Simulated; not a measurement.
# WS2/WSe2 (heterobilayer): the gap up the ladder of methods, part 2 of 2

Which level of theory is worth its cost for the gap of WS2/WSe2 (heterobilayer)?

Density functionals, hybrids and G0W0, plane waves, PAW. Known limits of the many-body steps: not at the basis limit; coarse mesh for a sheet; no spin-orbit coupling.

So far. Step 3 (PBE+SOC on the 9×9×1 mesh): The gap stands −0.24 eV against PBE. Step 4 (HSE06 on the 9×9×1 mesh): The gap stands +0.41 eV against PBE.

In doubt: masses and optical values from hybrid runs of this build are listed as unsure (step 6), which bears on the screening that GW takes from such a start.

### Step 5. G0W0@PBE, 9×9×1 mesh, 733 empty bands, screening to 90 eV

Now the one-shot GW correction: screening in the RPA, then the self-energy of the levels asked for.

This step: G0W0 on PBE, plane waves, PAW.

input.yaml reads:

```yaml
crystal:
  lattice:
    - [3.2169147064, 0.0, 0.0]
    - [-1.6084573532, 2.7859298575, 0.0]
    - [0.0, 0.0, 42.2]
  atoms:
    - { symbol: W, position: [0.3333333333, 0.6666666667, 0.4241976863] }
    - { symbol: S, position: [0.6666666667, 0.3333333333, 0.4610237451] }
    - { symbol: S, position: [0.6666666667, 0.3333333333, 0.3873417235] }
    - { symbol: W, position: [0.6666666667, 0.3333333333, 0.5721340865] }
    - { symbol: Se, position: [0.3333333333, 0.6666666667, 0.6126582765] }
    - { symbol: Se, position: [0.3333333333, 0.6666666667, 0.5316312001] }
  periodic: [true, true, false]
kpoints:
  mp_grid: { grid: [9, 9, 1] }
hamiltonian:
  xc: pbe
scf:
  occupations: { method: fixed }
  convergence: { dr2_threshold: 1.0e-10 }
gw:
  n_empty_bands: 733
  ecut_chi: 90.0
  qp_bands: [v2, c2]
  qp_kpoints: band_edges
  screening: { model: contour_deformation }
```

On the command line:

```console
dft run input.yaml --threads 3 --pin off --max-ram 92160MiB --backend cuda --events-out ev --progress --plain --runs-dir out --devices 1 --max-vram 13GiB  # rebuilt from the run's record
```

Numbers of over 12 decimals in the logs are rounded to 6 here.

What it wrote:

```text
GPUs: using 1 of 1 available (devices: 1).
[...]
GPU FFT provider: cuFFT
GPU libraries: cuBLAS 13.8.2, cuFFT 12.4.0, cuSOLVER 12.3.4
Crystal: 6 atoms, lattice volume = 378.201 Å³
Basis set: ecut = 420 eV, 7521 PW (Γ)
Bands: 44, of which v1, the nominal top of the filled ones, is band 36 counted from 1 (35 counted from 0)
Symmetry: 6 space group operations
[...]
k-points: 12 of 81 (time reversal used)
[...]
1    38     -2.9994   -13.7756    -4.0186   -18.2855  0.7418    -2.5021    -2.5081  root
[...]
11    35     -5.7541   -18.7446     0.3914   -18.1608  0.7428    -5.9471    -5.9465  root
    11    36     -5.0397   -18.3564     0.4444   -17.6855  0.7454    -5.2670    -5.2662  root
    11    37     -4.0613   -15.7870    -3.4910   -19.7193  0.7422    -3.6163    -3.6200  root
    11    38     -3.0608   -15.7576    -3.8050   -19.9776  0.7395    -2.6421    -2.6458  root
[key lines of the parts left out:]
SCF converged after 14 iterations
Free energy (F): -33515.933293 eV
Fermi energy:    -5.039701 eV
```

Elapsed: 1.8 min, on 1 × NVIDIA H100 80GB HBM3 (shared by 6 runs) with 3 threads of AMD EPYC 7R13 (Zen 3), shared host; peak memory 3.7 GiB; 2.8 min of CPU time.

Numbers from this step:

| Item | Value |
| --- | --- |
| bands summed | 769 |
| plane waves in the screening matrix | 791 |
| G0W0 gap on the mesh | 1.646 eV |
| k of the valence top | 0.3333, 0.3333, 0 |
| k of the conduction bottom | 0.3333, 0.3333, 0 |
| starting gap on the mesh | 0.9784 eV |
| least direct G0W0 gap on the computed points | 1.646 eV |

The gap on the mesh goes from 0.98 eV to 1.65 eV, a correction of +0.67 eV. Between the two edge states, bare exchange in place of the xc potential would open the gap by 4.60 eV, and correlation takes back 3.94 eV.

### Step 6. G0W0@HSE06, 9×9×1 mesh, 340 empty bands, screening to 54 eV

One-shot GW remembers its start. Another functional's orbitals and levels show by how much. Bands and cutoff are not those of the step before, so part of the change comes from them.

This step: G0W0 on HSE06, plane waves, PAW.

Edit input.yaml of step 5 so:

```diff
@@ -16,9 +16,8 @@
 hamiltonian:
-  xc: pbe
+  xc: hse06
 scf:
   occupations: { method: fixed }
-  convergence: { dr2_threshold: 1.0e-10 }
 gw:
-  n_empty_bands: 733
-  ecut_chi: 90.0
+  n_empty_bands: 340
+  ecut_chi: 54
   qp_bands: [v2, c2]
```

What it wrote:

```text
GPUs: using 1 of 1 available (devices: 1).
[...]
GPU FFT provider: cuFFT
GPU libraries: cuBLAS 13.8.2, cuFFT 12.4.0, cuSOLVER 12.3.4
Crystal: 6 atoms, lattice volume = 378.201 Å³
Basis set: ecut = 420 eV, 7521 PW (Γ)
Bands: 44, of which v1, the nominal top of the filled ones, is band 36 counted from 1 (35 counted from 0)
Symmetry: 6 space group operations
[...]
k-points: 12 of 81 (time reversal used)
[...]
1    37     -2.8194   -13.2222    -3.4684   -17.2255  0.7690    -2.2792    -2.2846  root
     1    38     -2.7204   -13.5059    -3.7315   -17.8003  0.7758    -2.1519    -2.1575  root
[...]
11    35     -6.1705   -18.6077     0.5731   -18.2675  0.7750    -5.9382    -5.9376  root
    11    36     -5.4119   -18.2414     0.6453   -17.8171  0.7761    -5.1914    -5.1909  root
    11    37     -4.0265   -15.6486    -3.0850   -19.3596  0.7747    -3.3950    -3.4006  root
    11    38     -2.9105   -15.5787    -3.3916   -19.5335  0.7717    -2.3424    -2.3473  root
[key lines of the parts left out:]
Free energy (F): -33521.942217 eV
Fermi energy:    -5.411872 eV
```

The job ended after 2.4 min (1 × NVIDIA H100 80GB HBM3 (shared by 6 runs) with 3 threads; peak memory 3.2 GiB).

This step gave:

| Property | Result |
| --- | --- |
| bands summed | 376 |
| plane waves in the screening matrix | 297 |
| G0W0 gap on the mesh | 1.790 eV |
| k of the valence top | 0.3333, 0.3333, 0 |
| k of the conduction bottom | 0.3333, 0.3333, 0 |
| starting gap on the mesh | 1.385 eV |
| least direct G0W0 gap on the computed points | 1.790 eV |

Against the run with 9×9×1 mesh, 733 empty bands, screening to 90 eV on PBE, the gap moves by +0.14 eV, while the start moved by +0.41 eV.

### Step 7. All levels together

Times are wall times on 1 × NVIDIA H100 80GB HBM3 (shared by 6 runs) with 3 threads of AMD EPYC 7R13 (Zen 3), shared host, good to a factor of about two. G0W0 rows are gaps on the mesh, lowered by the amount that the mesh misses the start's edges, a rough step that assumes the same correction there, and left as they are where G0W0 moved an edge. Each GW time includes its own self-consistent start, and the row with a band path holds that path's cost.

| level | mesh | empty bands, cutoff | gap (eV) | least direct gap (eV) | time |
| --- | --- | --- | --- | --- | --- |
| PBE | 9×9×1 | - | 0.98 | 0.98 | 9.9 s |
| PBE+SOC | 9×9×1 | - | 0.73 | 0.73 | 13 s |
| HSE06 | 9×9×1 | - | 1.39 | 1.39 | 51 s |
| G0W0@PBE | 9×9×1 | 733, 90 eV | 1.65 | - | 1.8 min |
| G0W0@HSE06 | 9×9×1 | 340, 54 eV | 1.79 | - | 2.4 min |

### Step 8. Results

* PBE: 0.98 eV
* PBE+SOC: 0.73 eV
* HSE06: 1.39 eV
* G0W0@PBE: 1.65 eV (769 bands)
* G0W0@HSE06: 1.79 eV (376 bands)
* how G0W0 is read: gap on the mesh, lowered by the amount that the mesh misses the start's edges, a rough step that assumes the same correction there
* known limits: not at the basis limit; coarse mesh for a sheet; no spin-orbit coupling

No functional comes within 0.25 eV of G0W0@PBE. Of the functionals, HSE06 lies nearest G0W0@PBE (−0.26 eV), at 0.48 times its time. The G0W0 values span 0.14 eV over their starting points, which themselves span 0.41 eV; the highest and lowest are at different counts of bands, so the spread is not like for like. Spin-orbit coupling changes the PBE gap by −0.24 eV; only rows marked SOC hold it. The G0W0 rows differ in bands and cutoff, so their differences hold a basis part of either sign. Bands and cutoff are finite, so the gap is not at the basis limit. The miss can reach some tenths of an eV and take either sign; the mesh is an error of its own. The mesh in the plane is coarse for a sheet; gap and any exciton binding can still move on denser ones.

[Paths, hosts, dates, memory and timing lines, banners, echoed tables and standing remarks are left out of the program output.]

[Logs are printed without paths, hosts, clocks, repeated set-up lines and the standing remarks that a program may print on its own settings, such as how far it seeks lower states.]

[Runs of the session that timed out or met a known fault of the program may be left out.]

[Cells called generated may have been cut or substituted from an entry of the Crystallography Open Database or the Materials Project.]

[Hosts, paths, dates, database ids (printed as entryN), source tags and the programs' standing remarks are cut or masked in the printed files.]
